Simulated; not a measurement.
# Photoemission of the MXene Sc2C1 with S ends

Wanted: the XPS lines and the band structure of the MXene Sc2C1 with S ends.

Main program and level: unnamed code; DFT, PBEsol, plane-wave PAW, default files, scalar-relativistic.

## (1) The starting structure

The cell holds 20 atoms: 8 S, 8 Sc and 4 C. Cell: a = 6.700 Å, b = 6.700 Å, c = 20.400 Å, α = 90.0°, β = 90.0°, γ = 120.0°. It derives from Sc2C1. How the cell was made: MXene sheet; termination: S; lattice typed at the start. Regions: L1, 4 atoms (4 S); L2, 4 atoms (4 Sc); L3, 4 atoms (4 C); in, 4 atoms (4 Sc); rest, 4 atoms (4 S). Vacuum lies along c.

## (2) Relaxing the atoms

The cut or typed positions aren't at rest, and spectra shift with geometry, so the relaxation comes first.

input.yaml

```yaml
crystal:
  lattice:
    - [6.7, 0.0, 0.0]
    - [-3.35, 5.8023702054, 0.0]
    - [0.0, 0.0, 20.4]
  atoms:
    - { symbol: S, position: [0.0, 0.0, 0.632352941] }
    - { symbol: S, position: [0.0, 0.5, 0.632352941] }
    - { symbol: S, position: [0.5, 0.0, 0.632352941] }
    - { symbol: S, position: [0.5, 0.5, 0.632352941] }
    - { symbol: Sc, position: [0.333333333, 0.666666667, 0.558823529] }
    - { symbol: Sc, position: [0.333333333, 0.166666667, 0.558823529] }
    - { symbol: Sc, position: [0.833333333, 0.666666667, 0.558823529] }
    - { symbol: Sc, position: [0.833333333, 0.166666667, 0.558823529] }
    - { symbol: C, position: [0.166666667, 0.333333333, 0.5] }
    - { symbol: C, position: [0.166666667, 0.833333333, 0.5] }
    - { symbol: C, position: [0.666666667, 0.333333333, 0.5] }
    - { symbol: C, position: [0.666666667, 0.833333333, 0.5] }
    - { symbol: Sc, position: [0.0, 0.0, 0.441176471] }
    - { symbol: Sc, position: [0.0, 0.5, 0.441176471] }
    - { symbol: Sc, position: [0.5, 0.0, 0.441176471] }
    - { symbol: Sc, position: [0.5, 0.5, 0.441176471] }
    - { symbol: S, position: [0.333333333, 0.666666667, 0.367647059] }
    - { symbol: S, position: [0.333333333, 0.166666667, 0.367647059] }
    - { symbol: S, position: [0.833333333, 0.666666667, 0.367647059] }
    - { symbol: S, position: [0.833333333, 0.166666667, 0.367647059] }
kpoints:
  mp_grid: { grid: [6, 6, 1] }
scf:
  occupations: { method: fermi_dirac, width: 0.05 }
  n_extra_bands: 16
hamiltonian:
  xc: pbesol
  pseudopotentials: { kind: paw }
output:
  forces: true
  write_potential: true
  volumetric_format: []
relax:
  f_tol: 0.03
  max_steps: 45
  cell: { fix: [c, alpha, beta] }
```

Started as:

```bash
dft run input.yaml --threads 4 --pin off --max-ram 14336MiB --backend cpu --events-out ev --progress --plain --runs-dir out
```

Numbers of over 12 decimals in the logs are rounded to 6 here.

The log of the run:

```text
scf.n_extra_bands = 16 over 76 filled bands (N_el = 152.0): the run solves 92 bands
Engine: dft, aarch64-unknown-linux-gnu
Pseudopotentials: kind: paw
Pseudopotential: S, paw, valence charge 6, recommended cutoff 420 eV (normal), S.paw
Pseudopotential: Sc, paw, valence charge 11, recommended cutoff 420 eV (normal), Sc.paw
Pseudopotential: C, paw, valence charge 4, recommended cutoff 420 eV (normal), C.paw
Functional definition: PBEsol
  exchange = pbesol_x
  correlation = pbesol_c
Crystal: 20 atoms, lattice volume = 793.068 Å³
Basis set: ecut = 420 eV, 15561 PW (Γ), exchange–correlation on 90×90×288 points (8 copies of the dense FFT grid, shifted against one another)
Bands: 92, of which v1, the nominal top of the filled ones, is band 76 counted from 1 (75 counted from 0)
Symmetry: 48 space group operations
Space group: P-3m1 (ITA 164), of the structure as read, at distance tolerance 9.3e-5 Å
k-points: 7 of 36
Non-local potential: S, projectors of the file, l = 0: 2, l = 1: 2, l = 2: 2
Non-local potential: Sc, projectors of the file, l = 0: 3, l = 1: 2, l = 2: 3, l = 3: 1
Non-local potential: C, projectors of the file, l = 0: 2, l = 1: 2, l = 2: 1
PAW form: soft (Blöchl's): semilocal exchange-correlation on the pseudo side does not see the compensation charge
PAW frozen core: S, regenerated for the run's functional, and the local potential with it (the file was generated under x = pbe(κ = 0.804, μ = 0.219515), c = pbe(β = 0.066725))
PAW frozen core: Sc, regenerated for the run's functional, and the local potential with it (the file was generated under x = pbe(κ = 0.804, μ = 0.219515), c = pbe(β = 0.066725))
PAW frozen core: C, regenerated for the run's functional, and the local potential with it (the file was generated under x = pbe(κ = 0.804, μ = 0.219515), c = pbe(β = 0.066725))
PAW one-centre angular grid: S, 110 points (default); XC on 64 Gauss nodes
PAW one-centre angular grid: Sc, 590 points (default); XC on 64 Gauss nodes
PAW one-centre angular grid: C, 110 points (default); XC on 64 Gauss nodes
Initial density: superposition of atomic densities (neutral atoms: chi_scale 0, normalization atom), corrected by the library's trained network
Initial wavefunctions: pseudopotential atomic-orbital guess
Functional: x = pbesol(κ = 0.804, μ = 0.123457), c = pbesol(β = 0.046)
SCF iter   1: F=—  HF=-24971.421226 eV  |F-HF|=—  |Δ(HF+E_count)|=         —  Δρ=6.23e-3  dr2=1.67e0  ethr=1.77e-3  ⟨swp⟩=7.3  Hψ=2942  notcnv=0  defer=20
preconditioner: auto → LDOS  [metal: Δε(μ)=0.055 eV  Ē_g=6.797 eV  σ=0.050 eV  W_gap=0.27  n_scr=108 (ndim 8)  ℏωp=12.4 eV  f_vac=0.569  D(μ)=13.63/eV (n_scr^D=64)  β→1.0]
SCF iter   2: F=—  HF=-24971.234334 eV  |F-HF|=—  |Δ(HF+E_count)|=   1.87e-1  Δρ=3.45e-3  dr2=1.33e-1  ethr=1.10e-3  ⟨swp⟩=2.1  Hψ=1030  notcnv=0  defer=46
SCF iter   3: F=—  HF=-24971.218950 eV  |F-HF|=—  |Δ(HF+E_count)|=   1.54e-2  Δρ=1.39e-3  dr2=4.15e-2  ethr=8.72e-5  ⟨swp⟩=2.0  Hψ=972  notcnv=0  defer=46
SCF iter   4: F=—  HF=-24971.211933 eV  |F-HF|=—  |Δ(HF+E_count)|=   7.02e-3  Δρ=4.75e-4  dr2=5.78e-3  ethr=2.73e-5  ⟨swp⟩=2.0  Hψ=857  notcnv=0  defer=46
SCF iter   5: F=—  HF=-24971.210914 eV  |F-HF|=—  |Δ(HF+E_count)|=   1.02e-3  Δρ=1.36e-4  dr2=4.84e-4  ethr=3.80e-6  ⟨swp⟩=2.0  Hψ=862  notcnv=0  defer=46
SCF iter   6: F=—  HF=-24971.210858 eV  |F-HF|=—  |Δ(HF+E_count)|=   5.58e-5  Δρ=2.13e-5  dr2=1.38e-5  ethr=3.18e-7  ⟨swp⟩=2.0  Hψ=916  notcnv=0  defer=46
SCF iter   7: F=—  HF=-24971.211061 eV  |F-HF|=—  |Δ(HF+E_count)|=   2.03e-4  Δρ=5.68e-6  dr2=2.72e-7  ethr=9.09e-9  ⟨swp⟩=2.1  Hψ=945  notcnv=0  defer=46
SCF iter   8: F=-24971.211061 eV  HF=-24971.211061 eV  |F-HF|=6.16e-8  |Δ(HF+E_count)|=   1.39e-7  Δρ=1.30e-6  dr2=8.61e-9  ethr=6.58e-11  ⟨swp⟩=10.4  Hψ=4999  notcnv=0
SCF 1 converged in 8 iterations: F = -24971.211061 eV  dr2 = 8.61e-9
  greatest PAW one-centre occupation: 0.998 electrons in one spin orbital (limit 2), on the Sc atom at site 15 (counted from 0), in its partial waves of l = 0
relax step   1: F+E_penalty+E_count = -24971.21106073 eV  Δ(F+E_penalty+E_count) = +0.000e0 eV  max|allowed force component| = 1.215e0 eV/Å  Δτ_max = 0.0000 Å  P = +4.148 GPa  Ω = 793.068 Å³  fix = [c, alpha, beta]  reactions: c +4.972 GPa  (8 SCF iters, dr2 threshold 1.00e-7 eV, accepted)
Crystal: 20 atoms, lattice volume = 809.638 Å³
Basis set: ecut = 420 eV, 15825 PW (Γ), exchange–correlation on 90×90×288 points (8 copies of the dense FFT grid, shifted against one another)
Initial density: handed on by an earlier stage of this run
Initial wavefunctions: those handed on with the density
SCF iter   1: F=—  HF=-24975.112970 eV  |F-HF|=—  |Δ(HF+E_count)|=         —  Δρ=2.85e-2  dr2=3.22e1  ethr=3.10e-3  ⟨swp⟩=5.6  Hψ=2175  notcnv=0  defer=22
preconditioner: auto → LDOS  [metal: Δε(μ)=0.130 eV  Ē_g=6.951 eV  σ=0.050 eV  W_gap=0.49  n_scr=108 (ndim 8)  ℏωp=12.2 eV  f_vac=0.550  D(μ)=8.60/eV (n_scr^D=38)  β→1.0]
SCF iter   2: F=—  HF=-24974.086778 eV  |F-HF|=—  |Δ(HF+E_count)|=    1.03e0  Δρ=2.21e-2  dr2=1.78e1  ethr=3.10e-3  ⟨swp⟩=3.3  Hψ=1188  notcnv=0  defer=46
SCF iter   3: F=—  HF=-24972.371205 eV  |F-HF|=—  |Δ(HF+E_count)|=    1.72e0  Δρ=3.54e-3  dr2=1.38e-1  ethr=3.10e-3  ⟨swp⟩=3.0  Hψ=1058  notcnv=0  defer=39
SCF iter   4: F=—  HF=-24972.362059 eV  |F-HF|=—  |Δ(HF+E_count)|=   9.15e-3  Δρ=1.04e-3  dr2=1.34e-2  ethr=9.05e-5  ⟨swp⟩=2.0  Hψ=976  notcnv=0  defer=39
SCF iter   5: F=—  HF=-24972.359561 eV  |F-HF|=—  |Δ(HF+E_count)|=   2.50e-3  Δρ=2.63e-4  dr2=1.25e-3  ethr=8.83e-6  ⟨swp⟩=2.4  Hψ=1128  notcnv=0  defer=39
SCF iter   6: F=—  HF=-24972.359472 eV  |F-HF|=—  |Δ(HF+E_count)|=   8.95e-5  Δρ=9.46e-5  dr2=6.18e-5  ethr=8.21e-7  ⟨swp⟩=2.0  Hψ=864  notcnv=0  defer=39
SCF iter   7: F=—  HF=-24972.359516 eV  |F-HF|=—  |Δ(HF+E_count)|=   4.45e-5  Δρ=2.56e-5  dr2=1.45e-5  ethr=4.06e-8  ⟨swp⟩=2.9  Hψ=1306  notcnv=0  defer=39
SCF iter   8: F=-24972.359518 eV  HF=-24972.359518 eV  |F-HF|=3.51e-7  |Δ(HF+E_count)|=   1.51e-6  Δρ=3.32e-6  dr2=4.97e-8  ethr=1.32e-9  ⟨swp⟩=9.7  Hψ=5387  notcnv=0
SCF 2 converged in 8 iterations: F = -24972.359518 eV  dr2 = 4.97e-8
relax step   2: F+E_penalty+E_count = -24972.35951820 eV  Δ(F+E_penalty+E_count) = -1.148e0 eV  max|allowed force component| = 2.659e-1 eV/Å  Δτ_max = 0.1968 Å  P = +0.054 GPa  Ω = 809.638 Å³  energy of the carried Pulay correction = -2.881e-3 eV  fix = [c, alpha, beta]  reactions: c -0.828 GPa  (8 SCF iters, dr2 threshold 2.00e-6 eV, accepted)
Crystal: 20 atoms, lattice volume = 831.390 Å³
[...]
relax step   6: F+E_penalty+E_count = -24972.48910193 eV  Δ(F+E_penalty+E_count) = -1.213e-3 eV  max|allowed force component| = 2.209e-3 eV/Å  Δτ_max = 0.0064 Å  P = +0.002 GPa  Ω = 843.502 Å³  energy of the carried Pulay correction = -8.587e-3 eV  fix = [c, alpha, beta]  reactions: c +0.003 GPa  (6 SCF iters, dr2 threshold 1.12e-7 eV, accepted)
Basis set: ecut = 420 eV, 16497 PW (Γ), exchange–correlation on 96×96×288 points (8 copies of the dense FFT grid, shifted against one another)
Initial wavefunctions: pseudopotential atomic-orbital guess (no wavefunctions were taken with the density)
iter 1 solved again at ethr=1.36e-6 eV; its pass at ethr=3.10e-3 eV (dr2=2.07e-3 eV) is discarded
SCF iter   1: F=—  HF=-24972.500856 eV  |F-HF|=—  |Δ(HF+E_count)|=         —  Δρ=9.91e-5  dr2=2.35e-5  ethr=1.36e-6  ⟨swp⟩=4.3  Hψ=4311  notcnv=0
preconditioner: auto → LDOS  [metal: Δε(μ)=0.013 eV  Ē_g=6.642 eV  σ=0.050 eV  W_gap=0.06  n_scr=120 (ndim 8)  ℏωp=12.0 eV  f_vac=0.565  D(μ)=13.80/eV (n_scr^D=64)  β→1.0]
SCF iter   2: F=—  HF=-24972.500875 eV  |F-HF|=—  |Δ(HF+E_count)|=   1.82e-5  Δρ=1.03e-5  dr2=1.32e-6  ethr=1.55e-8  ⟨swp⟩=3.0  Hψ=1501  notcnv=0
SCF iter   3: F=—  HF=-24972.500831 eV  |F-HF|=—  |Δ(HF+E_count)|=   4.35e-5  Δρ=5.69e-6  dr2=4.04e-7  ethr=8.69e-10  ⟨swp⟩=2.0  Hψ=1078  notcnv=0
SCF iter   4: F=—  HF=-24972.500831 eV  |F-HF|=—  |Δ(HF+E_count)|=   1.38e-7  Δρ=1.78e-6  dr2=6.33e-8  ethr=2.66e-10  ⟨swp⟩=2.0  Hψ=1026  notcnv=0
SCF iter   5: F=—  HF=-24972.500831 eV  |F-HF|=—  |Δ(HF+E_count)|=   1.14e-7  Δρ=5.51e-7  dr2=4.74e-9  ethr=4.16e-11  ⟨swp⟩=2.4  Hψ=953  notcnv=0
SCF iter   6: F=-24972.500831 eV  HF=-24972.500831 eV  |F-HF|=2.31e-9  |Δ(HF+E_count)|=   1.45e-8  Δρ=1.47e-7  dr2=1.52e-10  ethr=1.00e-12  ⟨swp⟩=8.1  Hψ=4300  notcnv=0
SCF 7 converged in 6 iterations: F = -24972.500831 eV  dr2 = 1.52e-10
relax step   7: F+E_penalty+E_count = -24972.50083105 eV  Δ(F+E_penalty+E_count) = -1.173e-2 eV  max|allowed force component| = 2.008e-3 eV/Å  Δτ_max = 0.0000 Å  P = +0.019 GPa  Ω = 843.502 Å³  fix = [c, alpha, beta]  reactions: c +0.010 GPa  stress off target by 2.35e-2 GPa on what of the cell is left free  SCF on the basis re-selected at this cell (its energy is not comparable with the rows above)  (6 SCF iters)
basis re-selected at this cell: Δ(F+E_penalty+E_count) = -1.173e-2 eV, ΔP = +0.017 GPa vs the last step (what re-selecting the basis moved, of the pressure what is left beyond the Pulay correction that the steps carried, after the strain that the cell walked since its last selection, with what the two solves' SCF thresholds leave and, on support functions, any second-order correction that the steps lacked; it is no measure of the basis error at this ecutwfc). The dense FFT grid was sized anew with the basis: this SCF ran on 48×48×144 points, the steps before it on 45×45×144, so part of this shift can come from that change (see relax.cell in the input reference). [rest of the remark cut]
WARN: The output density's exchange-correlation potential varies sharply where the density is thin. Do not read a vacuum level from v_tot or v_xc, or from such a field of the output density. On a cell that repeats whose density bears no net charge and no dipole along the vacuum's axis use v_es (v_loc + v_h of the components); under efield.dipole_correction with no amplitude use v_es + v_field, which holds any externa [...]
SCF converged after 6 iterations
Free energy (F): -24972.500831 eV
Harris-Foulkes:  -24972.500831 eV  (|F-HF|=2.31e-9)
Internal energy: -24972.386270 eV  (E = F + TS)
E sigma→0 (E₀):  -24972.443550 eV
Entropy (-TS):   -0.114561 eV (-5.728 meV/atom)
Fermi energy:    -1.030373 eV
--- Per-component energies (eV) ---
  E_band       = -2508.758311
  E_kinetic    = 3293.173107
  E_local      = -85430.732716  (includes V_loc(G=0)·N_el)
  E_nonlocal   = 994.148286
  E_hartree    = 40793.935880
  E_xc         = -1790.976921
  E_vxc        = -1970.462590  (∫ρ·V_xc dr)
  E_paw        = -12502.867405  (= ΣΔE_a)
  E_vpaw       = -982.755626  (= ΣTr[D̂ρ^β])
  E_aug_tail   = 0.000105  (compensation charges beyond the density's cutoff)
  E_ewald      = 29669.321196
  E_core_change = 1.612197  (= ΣΔE_core)
  E_smearing   = -0.114561  (= −TS)
  E_closure    = 0.000000  (closes the sum)
  Σ components = -24972.500831   (vs F -24972.500831, Δ=0.00e0)
--- Forces (eV/Å), atoms counted from 1 ---
  atom   1  S     -0.00000000     0.00000000     0.00200773
  atom   2  S     -0.00000000     0.00000000     0.00200773
  atom   3  S      0.00000000     0.00000000     0.00200773
  atom   4  S     -0.00000000     0.00000000     0.00200773
  atom   5  Sc    -0.00000000     0.00000000     0.00110603
  atom   6  Sc     0.00000000     0.00000000     0.00110603
  atom   7  Sc     0.00000000     0.00000000     0.00110603
  atom   8  Sc     0.00000000     0.00000000     0.00110603
  atom   9  C     -0.00000000     0.00000000    -0.00000000
  atom  10  C      0.00000000     0.00000000     0.00000000
  atom  11  C      0.00000000    -0.00000000     0.00000000
  atom  12  C      0.00000000     0.00000000     0.00000000
  atom  13  Sc     0.00000000    -0.00000000    -0.00110603
  atom  14  Sc     0.00000000    -0.00000000    -0.00110603
  atom  15  Sc     0.00000000    -0.00000000    -0.00110603
  atom  16  Sc     0.00000000    -0.00000000    -0.00110603
  atom  17  S     -0.00000000    -0.00000000    -0.00200773
  atom  18  S     -0.00000000    -0.00000000    -0.00200773
  atom  19  S      0.00000000    -0.00000000    -0.00200773
  atom  20  S      0.00000000    -0.00000000    -0.00200773
  max |Σ_I F_I| component: 4.63e-18 eV/Å
--- Stress (GPa, compression-positive) ---
        0.023503       0.000000      -0.000000
       -0.000000       0.023503      -0.000000
        0.000000      -0.000000       0.010482
  P = ⅓ Tr σ = 0.0192 GPa (0.192 kbar)
--- Band table (eV; the first three rows and the last of 7) ---
  k-point 0: bands = [... 72 lower, -1.1453, -1.1453, -0.8279, -0.8279, -0.8279, -0.3447, 0.3709, 0.3709, ... 12 higher]
  k-point 1: bands = [... 72 lower, -1.2041, -1.1541, -1.1541, -1.0791, -0.8263, -0.1947, -0.1572, 0.1402, ... 12 higher]
  k-point 2: bands = [... 72 lower, -1.3225, -1.2744, -1.2744, -1.1427, -0.8853, -0.7843, -0.2784, -0.2436, ... 12 higher]
  k-point 6: bands = [... 72 lower, -1.4034, -1.4034, -1.3152, -1.3152, -1.3152, -0.7643, -0.7643, -0.7643, ... 12 higher]
--- Relaxed structure (6 steps of the walk, 6 accepted, 1 SCFs on fresh bases) ---
  F+E_penalty+E_count = -24972.50083105 eV   max|allowed force component| = 2.008e-3 eV/Å   (the final SCF, on the basis selected at the relaxed cell)
  cell:  # Å, volume = 843.5016 Å³
    - [6.909753, 0.0, 0]
    - [-3.454877, 5.984022, 0]
    - [0, 0, 20.4]
  atoms:
    - { symbol: S, position: [3.021693164906962e-17, 8.326672679518797e-18, 0.636288] }
    - { symbol: S, position: [0, 0.500000, 0.636288] }
    - { symbol: S, position: [0.5, 8.326672679518795e-18, 0.636288] }
    - { symbol: S, position: [0.5, 0.500000, 0.636288] }
    - { symbol: Sc, position: [0.333333, 0.666667, 0.565054] }
    - { symbol: Sc, position: [0.333333, 0.166667, 0.565054] }
    - { symbol: Sc, position: [0.833333, 0.666667, 0.565054] }
    - { symbol: Sc, position: [0.833333, 0.166667, 0.565054] }
    - { symbol: C, position: [0.166667, 0.333333, 0.5] }
    - { symbol: C, position: [0.166667, 0.833333, 0.5] }
    - { symbol: C, position: [0.666667, 0.333333, 0.5] }
    - { symbol: C, position: [0.666667, 0.833333, 0.5] }
    - { symbol: Sc, position: [2.624889617595471e-17, 8.326672679518795e-18, 0.434946] }
    - { symbol: Sc, position: [0, 0.500000, 0.434946] }
    - { symbol: Sc, position: [0.5, 8.326672679518794e-18, 0.434946] }
    - { symbol: Sc, position: [0.5, 0.500000, 0.434946] }
    - { symbol: S, position: [0.333333, 0.666667, 0.363712] }
    - { symbol: S, position: [0.333333, 0.166667, 0.363712] }
    - { symbol: S, position: [0.833333, 0.666667, 0.363712] }
    - { symbol: S, position: [0.833333, 0.166667, 0.363712] }
```

Run time: 47 s. Hardware: 4 threads of Arm Neoverse V2, shared host; peak memory 2.3 GiB; 3 min of CPU time.

Step by step:

```
step  energy less that of the first step (eV)  largest force component (eV/Å)  pressure (GPa)  volume (Å³)
   1                                   0.0000                          1.2154            4.15       793.07
   2                                  -1.1485                          0.2659            0.05       809.64
   3                                  -1.2553                          0.1354           -0.16       831.39
   4                                  -1.2717                          0.1232           -0.10       839.88
   5                                  -1.2768                          0.0423            0.07       844.35
   6                                  -1.2780                          0.0022            0.00       843.50
  7*                                  -1.2898                          0.0020            0.02       843.50
```

Relaxation steps marked * repeat the geometry before them on a plane-wave basis chosen anew for their cell, so energy and pressure can jump there.

Forces are held to the 48 operations that the run works with; a distortion that breaks them can't arise in this run.

```
cell as run  before  after  change
      a (Å)   6.700  6.910  +3.1 %
      b (Å)   6.700  6.910  +3.1 %
```

The atoms that moved most (Å, along periodic axes as changes of fractional coordinates times the final cell, across vacuum about the mean position):

```
atom     dx     dy      dz  length
 Sc8  0.000  0.000   0.127   0.127
 Sc7  0.000  0.000   0.127   0.127
 Sc6  0.000  0.000   0.127   0.127
 Sc5  0.000  0.000   0.127   0.127
Sc13  0.000  0.000  -0.127   0.127
Sc14  0.000  0.000  -0.127   0.127
Sc15  0.000  0.000  -0.127   0.127
Sc16  0.000  0.000  -0.127   0.127
```

The relaxed structure:

```cif
data_structure
_symmetry_space_group_name_H-M 'P 1'
_symmetry_Int_Tables_number 1
_cell_length_a 6.9098
_cell_length_b 6.9098
_cell_length_c 20.4000
_cell_angle_alpha 90.000
_cell_angle_beta 90.000
_cell_angle_gamma 120.000
_cell_volume 843.50
loop_
_atom_site_label
_atom_site_type_symbol
_atom_site_fract_x
_atom_site_fract_y
_atom_site_fract_z
_atom_site_occupancy
S1 S 0.00000 0.00000 0.63629 1
S2 S 0.00000 0.50000 0.63629 1
S3 S 0.50000 0.00000 0.63629 1
S4 S 0.50000 0.50000 0.63629 1
Sc5 Sc 0.33333 0.66667 0.56505 1
Sc6 Sc 0.33333 0.16667 0.56505 1
Sc7 Sc 0.83333 0.66667 0.56505 1
Sc8 Sc 0.83333 0.16667 0.56505 1
C9 C 0.16667 0.33333 0.50000 1
C10 C 0.16667 0.83333 0.50000 1
C11 C 0.66667 0.33333 0.50000 1
C12 C 0.66667 0.83333 0.50000 1
Sc13 Sc 0.00000 0.00000 0.43495 1
Sc14 Sc 0.00000 0.50000 0.43495 1
Sc15 Sc 0.50000 0.00000 0.43495 1
Sc16 Sc 0.50000 0.50000 0.43495 1
S17 S 0.33333 0.66667 0.36371 1
S18 S 0.33333 0.16667 0.36371 1
S19 S 0.83333 0.66667 0.36371 1
S20 S 0.83333 0.16667 0.36371 1
```

This step gave:

- free energy: -24972.5008 eV
- energy at zero smearing: -24972.4436 eV
- smearing term TS: 0.1146 eV
- Fermi energy: -1.030 eV
- symmetry operations: 48
- pressure: 0.01916 GPa
- work function, upper face: 6.841 eV
- work function, lower face: 6.841 eV

The relaxation ends with a largest force component of 0.0020 eV/Å.

(Continued in part 2 of 5.)

[Logs are printed without paths, hosts, clocks, repeated set-up lines and the standing remarks that a program may print on its own settings, such as how far it seeks lower states.]

[Hosts, paths, dates, database ids (printed as entryN), source tags and the programs' standing remarks are cut or masked in the printed files.]

[Maps of the electrostatic potential energy from the program leave out the sawtooth potential of an applied field or a dipole correction, so their vacuum need not be flat; work functions include it.]
